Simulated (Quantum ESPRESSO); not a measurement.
# Al(100) under a row of overlayers, part 6 of 8

Wanted: work-function changes of Al(100) along a row of adsorbates.

Quantum ESPRESSO 7.5; plane-wave DFT, PBE, GBRV ultrasoft pseudopotentials.

So far. Step 7 (Projections on atomic orbitals, O overlayer): The atomic orbitals miss 1.3 % of the occupied states; for empty states the projections can miss much more. Step 8 (Relaxing the ions, Se overlayer): The relaxation lowers the energy by 94 meV an atom. On the free atoms the largest force ends at 0.014 eV/Å.

## 9. Ground state, Se overlayer

Input file Se.esm.in:

```
&control
  prefix = 'Se.esm'
  outdir = './out'
  pseudo_dir = './pseudo'
  calculation = 'scf'
  tprnfor = .true.
/
&system
  ibrav = 0
  nat = 6
  ntyp = 2
  ecutwfc = 40
  ecutrho = 200
  occupations = 'smearing'
  smearing = 'mv'
  degauss = 0.02
  assume_isolated = 'esm'
  esm_bc = 'bc1'
/
&electrons
  conv_thr = 1e-07
  mixing_beta = 0.4
  electron_maxstep = 120
  mixing_mode = 'local-TF'
/
ATOMIC_SPECIES
  Al  26.9815  al_pbe_v1.uspp.F.UPF
  Se  78.9710  se_pbe_v1.uspp.F.UPF
CELL_PARAMETERS angstrom
  2.86378246380552 0.00000000000000 0.00000000000000
  0.00000000000000 2.86378246380552 0.00000000000000
  0.00000000000000 0.00000000000000 27.10000000000000
ATOMIC_POSITIONS crystal
  Al  0.000000000000 0.000000000000 -0.182034584700
  Al  0.500000000000 0.500000000000 -0.107311337400
  Al  0.000000000000 0.000000000000 -0.032588090200
  Al  0.500000000000 0.500000000000 0.040731977200
  Al  0.000000000000 0.000000000000 0.112765170100
  Se  0.500000000000 0.500000000000 0.182034584700
K_POINTS automatic
  8 8 1 0 0 0
```

Started as:

```console
$ OMP_NUM_THREADS=1 mpirun -n 4 pw.x -nk 4 -in Se.esm.in > Se.esm.out
```

Log:

```text
[banner, memory and clock lines left out]
Program PWSCF v.7.5 starts
[citation notice left out]

[...]
Message from routine setup:
[...]
bravais-lattice index     =            0
     lattice parameter (alat)  =       5.4118  a.u.
     unit-cell volume          =    1499.8435 (a.u.)^3
     number of atoms/cell      =            6
     number of atomic types    =            2
     number of electrons       =        21.00
     number of Kohn-Sham states=           15
     kinetic-energy cutoff     =      40.0000  Ry
     charge density cutoff     =     200.0000  Ry
     scf convergence threshold =      1.0E-07
     mixing beta               =       0.4000
     number of iterations used =            8  local-TF  mixing
     Exchange-correlation= SLA  PW   PBE  PBE
                           (   1   4   3   4   0   0   0)

     Effective Screening Medium Method
     Boundary Conditions: Vacuum-Slab-Vacuum
     total charge in unit cell        =   0.0000
     grid points for fit at edges     =        4

[...]
PseudoPot. # 1 for Al read from file:
     ./pseudo/al_pbe_v1.uspp.F.UPF
     Pseudo is Ultrasoft + core correction, Zval =  3.0
     Generated by new atomic code, or converted to UPF format
     Using radial grid of  893 points,  3 beta functions with:
                l(1) =   0
                l(2) =   1
                l(3) =   2
     Q(r) pseudized with  8 coefficients,  rinner =    0.900   0.900   0.900
                                                       0.900   0.900

     PseudoPot. # 2 for Se read from file:
     ./pseudo/se_pbe_v1.uspp.F.UPF
     Pseudo is Ultrasoft + core correction, Zval =  6.0
     Generated by new atomic code, or converted to UPF format
     Using radial grid of  877 points,  6 beta functions with:
                l(1) =   0
                l(2) =   0
                l(3) =   1
                l(4) =   1
                l(5) =   2
                l(6) =   2
     Q(r) pseudized with  8 coefficients,  rinner =    1.300   1.300   1.300
                                                       1.300   1.300

     atomic species   valence    mass     pseudopotential
     Al                3.00    26.98150     Al( 1.00)
     Se                6.00    78.97100     Se( 1.00)

      8 Sym. Ops. (no inversion) found

[...]
number of k points=    15  Marzari-Vanderbilt smearing, width (Ry)=  0.0200
[...]
Dense  grid:    71623 G-vectors     FFT dimensions: (  25,  25, 240)

     Smooth grid:    51267 G-vectors     FFT dimensions: (  24,  24, 216)

     Initial potential from superposition of free atoms

     starting charge      20.9876, renormalised to      21.0000

     negative rho (up, down):  1.839E-04 0.000E+00
     Starting wfcs are   24 randomized atomic wfcs

     per-process dynamical memory:    54.0 Mb

     Self-consistent Calculation

     iteration #  1     ecut=    40.00 Ry     beta= 0.40
     Davidson diagonalization with overlap
     ethr =  1.00E-02,  avg # of iterations =  4.5

     negative rho (up, down):  9.129E-06 0.000E+00

     total energy              =     -76.91560349 Ry
     estimated scf accuracy    <       1.32280165 Ry

     iteration #  2     ecut=    40.00 Ry     beta= 0.40
[...]
negative rho (up, down):  8.603E-08 0.000E+00

[...]
total energy              =     -76.93254737 Ry
     estimated scf accuracy    <       0.47913456 Ry

     iteration #  3     ecut=    40.00 Ry     beta= 0.40
[...]
negative rho (up, down):  1.770E-04 0.000E+00

[...]
total energy              =     -76.98536774 Ry
     estimated scf accuracy    <       0.04434777 Ry

     iteration #  4     ecut=    40.00 Ry     beta= 0.40
[...]
negative rho (up, down):  5.209E-04 0.000E+00

[...]
total energy              =     -77.09666931 Ry
     estimated scf accuracy    <       0.06038808 Ry

     iteration #  5     ecut=    40.00 Ry     beta= 0.40
[...]
negative rho (up, down):  4.897E-04 0.000E+00

[...]
total energy              =     -77.09589933 Ry
     estimated scf accuracy    <       0.08586369 Ry

     iteration #  6     ecut=    40.00 Ry     beta= 0.40
[...]
negative rho (up, down):  1.079E-04 0.000E+00

[...]
total energy              =     -77.08750642 Ry
     estimated scf accuracy    <       0.09139513 Ry

[...]
iteration # 32     ecut=    40.00 Ry     beta= 0.40
[...]
negative rho (up, down):  2.061E-04 0.000E+00

[...]
total energy              =     -77.08585070 Ry
     estimated scf accuracy    <       0.00000233 Ry

     iteration # 33     ecut=    40.00 Ry     beta= 0.40
[...]
negative rho (up, down):  2.287E-04 0.000E+00

[...]
total energy              =     -77.08583120 Ry
     estimated scf accuracy    <       0.00000090 Ry

     iteration # 34     ecut=    40.00 Ry     beta= 0.40
[...]
negative rho (up, down):  2.542E-04 0.000E+00

[...]
total energy              =     -77.08581706 Ry
     estimated scf accuracy    <       0.00000035 Ry

     iteration # 35     ecut=    40.00 Ry     beta= 0.40
[...]
negative rho (up, down):  2.743E-04 0.000E+00

[...]
End of self-consistent calculation

          k = 0.0000 0.0000 0.0000 (  6479 PWs)   bands (ev):

   -20.1945 -15.2393 -14.3375 -12.8854 -11.1003  -9.1417  -7.0750  -4.1032
    -3.4382  -3.4382  -1.8194  -0.4837  -0.2074   0.7329   1.3601

          k = 0.0000 0.1250 0.0000 (  6455 PWs)   bands (ev):

   -19.9655 -14.9593 -14.0610 -12.6152 -10.8385  -8.8890  -6.8182  -5.5424
    -3.8385  -3.2526  -2.0637  -1.5614  -1.1840  -0.2058   0.0747

[...]
the Fermi energy is    -4.3023 ev

!    total energy              =     -77.08581218 Ry
     estimated scf accuracy    <       0.00000007 Ry
     smearing contrib. (-TS)   =      -0.00026038 Ry
     internal energy E=F+TS    =     -77.08555181 Ry

     The total energy is F=E-TS. E is the sum of the following terms:
     one-electron contribution =    1500.69790909 Ry
     hartree contribution      =    -748.97317329 Ry
     xc contribution           =     -51.11022011 Ry
     ewald contribution        =    -777.70006750 Ry

     convergence has been achieved in  35 iterations

     negative rho (up, down):  2.743E-04 0.000E+00

     Forces acting on atoms (cartesian axes, Ry/au):

     atom    1 type  1   force =     0.00000000    0.00000000   -0.00401848
     atom    2 type  1   force =     0.00000000    0.00000000    0.00543208
     atom    3 type  1   force =     0.00000000    0.00000000   -0.00136050
     atom    4 type  1   force =     0.00000000    0.00000000    0.00038285
     atom    5 type  1   force =     0.00000000    0.00000000    0.00016865
     atom    6 type  2   force =     0.00000000    0.00000000   -0.00075699

     Total force =     0.006947     Total SCF correction =     0.000578

[...]
```

Wall time 50 s (4 MPI ranks of Arm Neoverse V1, shared host); peak memory 0.65 GiB; 3.4 min of CPU time.

This step gave:

* Fermi energy: -4.302 eV
* vacuum line at the lower end of the cell, over the Fermi level: 4.244 eV
* vacuum line at the upper end of the cell, over the Fermi level: 4.361 eV

The potential energy, planar mean oscillates, so the rows of the table below give means over windows of 1.98 Å about each position, cut where the curve ends. Its maxima inside the range that stand out by 2 % of the span (Å: eV): -4.0: -2.05, -1.9: -2.01, 0.1: -2.27, 2.0: -2.50, 4.0: -3.46. Its minima: -5.0: -11.8, -2.9: -12.0, -0.9: -12.0, 1.1: -12.2, 3.0: -12.5, 5.0: -20.1.

Electrostatic potential energy of an electron; zero at the Fermi level. Table of potential energy, planar mean by z; means over each step:

```
 z (Å)  potential energy, planar mean (eV)
-12.56                                4.24
-10.58                                4.24
 -8.60                                4.23
 -6.62                                2.68
 -4.64                               -6.69
 -2.66                               -6.89
 -0.68                               -6.92
  1.30                               -7.10
  3.28                               -7.63
  5.26                               -9.22
  7.24                                4.16
  9.22                                4.36
 11.20                                4.36
 13.18                                4.36
```

The covered face stands at 4.36 eV against 4.20 eV when clean.

Inside the slab this potential holds the local part of the pseudopotentials, which can be repulsive at the nuclei; only its value in the vacuum has a meaning of its own.

## 10. Projections on atomic orbitals, Se overlayer

Input file Se.pdos.in:

```
&projwfc
  prefix = 'Se.esm'
  outdir = './out'
  filpdos = 'Se.pdos'
  Emin = -12.302
  Emax = -0.302
  DeltaE = 0.1
  ngauss = 0
  degauss = 0.01
/
```

Started as:

```console
$ OMP_NUM_THREADS=1 mpirun -n 4 projwfc.x -in Se.pdos.in > Se.pdos.out
```

Log:

```text
[banner, memory and clock lines left out]
Program PROJWFC v.7.5 starts

          URL

     ./out/Se.esm.save/

     IMPORTANT: XC functional enforced from input :
     Exchange-correlation= PBE
                           (   1   4   3   4   0   0   0)
     Any further DFT definition will be discarded
     Please, verify this is what you really want

     negative rho (up, down):  2.743E-04 0.000E+00

     Gaussian broadening (read from input): ngauss,degauss=   0    0.010000

     Calling projwave ....
     one sub-group per band group will be used

     linear algebra parallelized on   4 procs

  Problem Sizes
  natomwfc =           24
  nx       =           12
  nbnd     =           15
  nkstot   =           15
  npwx     =         1720
  nkb      =           63

     Atomic states used for projection
     (read from pseudopotential files):

     state #   1: atom   1 (Al ), wfc  1 (l=0 m= 1)
     state #   2: atom   1 (Al ), wfc  2 (l=1 m= 1)
     state #   3: atom   1 (Al ), wfc  2 (l=1 m= 2)
     state #   4: atom   1 (Al ), wfc  2 (l=1 m= 3)
     state #   5: atom   2 (Al ), wfc  1 (l=0 m= 1)
     state #   6: atom   2 (Al ), wfc  2 (l=1 m= 1)
     state #   7: atom   2 (Al ), wfc  2 (l=1 m= 2)
     state #   8: atom   2 (Al ), wfc  2 (l=1 m= 3)
     state #   9: atom   3 (Al ), wfc  1 (l=0 m= 1)
     state #  10: atom   3 (Al ), wfc  2 (l=1 m= 1)
     state #  11: atom   3 (Al ), wfc  2 (l=1 m= 2)
     state #  12: atom   3 (Al ), wfc  2 (l=1 m= 3)
     state #  13: atom   4 (Al ), wfc  1 (l=0 m= 1)
     state #  14: atom   4 (Al ), wfc  2 (l=1 m= 1)
     state #  15: atom   4 (Al ), wfc  2 (l=1 m= 2)
     state #  16: atom   4 (Al ), wfc  2 (l=1 m= 3)
     state #  17: atom   5 (Al ), wfc  1 (l=0 m= 1)
     state #  18: atom   5 (Al ), wfc  2 (l=1 m= 1)
     state #  19: atom   5 (Al ), wfc  2 (l=1 m= 2)
     state #  20: atom   5 (Al ), wfc  2 (l=1 m= 3)
     state #  21: atom   6 (Se ), wfc  1 (l=0 m= 1)
     state #  22: atom   6 (Se ), wfc  2 (l=1 m= 1)
     state #  23: atom   6 (Se ), wfc  2 (l=1 m= 2)
     state #  24: atom   6 (Se ), wfc  2 (l=1 m= 3)

[... projections of each state ...]
Lowdin Charges:

     Atom #   1: total charge =   2.9557, s =  1.0898,
     Atom #   1: total charge =   2.9557, p =  1.8658, pz=  0.5786, px=  0.6436, py=  0.6436,
     Atom #   2: total charge =   2.9465, s =  0.9239,
     Atom #   2: total charge =   2.9465, p =  2.0226, pz=  0.6764, px=  0.6731, py=  0.6731,
     Atom #   3: total charge =   2.9789, s =  0.9264,
     Atom #   3: total charge =   2.9789, p =  2.0525, pz=  0.6793, px=  0.6866, py=  0.6866,
     Atom #   4: total charge =   2.9684, s =  0.8901,
     Atom #   4: total charge =   2.9684, p =  2.0783, pz=  0.7175, px=  0.6804, py=  0.6804,
     Atom #   5: total charge =   2.8120, s =  0.9656,
     Atom #   5: total charge =   2.8120, p =  1.8465, pz=  0.5801, px=  0.6332, py=  0.6332,
     Atom #   6: total charge =   6.0412, s =  1.8564,
     Atom #   6: total charge =   6.0412, p =  4.1848, pz=  1.5676, px=  1.3086, py=  1.3086,
     Spilling Parameter:   0.0142

Note: The following floating-point exceptions are signalling: IEEE_DIVIDE_BY_ZERO IEEE_UNDERFLOW_FLAG
Note: The following floating-point exceptions are signalling: IEEE_DIVIDE_BY_ZERO IEEE_UNDERFLOW_FLAG
Note: The following floating-point exceptions are signalling: IEEE_DIVIDE_BY_ZERO IEEE_UNDERFLOW_FLAG
Note: The following floating-point exceptions are signalling: IEEE_DIVIDE_BY_ZERO IEEE_UNDERFLOW_FLAG
```

Elapsed: 0.94 s, on 4 MPI ranks; peak memory 0.1 GiB; 3.5 s of CPU time.

Read from the output:

- spilling of the projection: 0.0142

Projected DOS an atom over height of the atomic layer and energy from the Fermi level. Columns are the atomic layers from the bottom up.

Values in states/eV, 22 rows by 6 columns, each cell a mean:
```
0.52 0.29 0.36 0.27 0.51 0.39
0.38 0.31 0.31 0.24 0.36 0.61
0.64 0.46 0.38 0.42 0.49 0.68
0.49 0.46 0.23 0.42 0.40 0.21
0.51 0.28 0.46 0.23 0.29 0.61
0.39 0.43 0.51 0.50 0.31 0.70
0.53 0.28 0.35 0.24 0.34 0.41
0.55 0.28 0.35 0.27 0.28 0.45
0.45 0.39 0.30 0.42 0.17 0.74
0.48 0.36 0.35 0.41 0.21 0.75
0.29 0.45 0.25 0.38 0.20 0.33
0.46 0.31 0.45 0.36 0.32 0.87
0.22 0.30 0.47 0.34 0.22 0.69
0.37 0.30 0.26 0.35 0.26 0.64
0.28 0.24 0.20 0.24 0.31 0.71
0.18 0.29 0.23 0.25 0.20 0.28
0.37 0.39 0.34 0.31 0.40 0.70
0.15 0.24 0.33 0.31 0.29 0.50
0.29 0.38 0.34 0.27 0.35 0.54
0.07 0.07 0.07 0.07 0.16 0.32
0.26 0.38 0.33 0.37 0.32 0.24
0.13 0.19 0.09 0.16 0.23 0.30
```
Columns: height of the atomic layer (Å) from -4.93 to 4.93; rows upwards: energy from the Fermi level (eV) from -8.00 to 1.40.

The atomic orbitals miss 1.4 % of the occupied states; for empty states the projections can miss much more.

(Part 6 of 8 ends here.)

[Logs are printed without paths, hosts, clocks, repeated set-up lines and the standing remarks that a program may print on its own settings, such as how far it seeks lower states.]

[Hosts, paths, dates, database ids (printed as entryN), source tags and the programs' standing remarks are cut or masked in the printed files.]

[Maps of the electrostatic potential energy from the unnamed code leave out the sawtooth potential of an applied field or a dipole correction, so their vacuum need not be flat; planar profiles and work functions include it.]
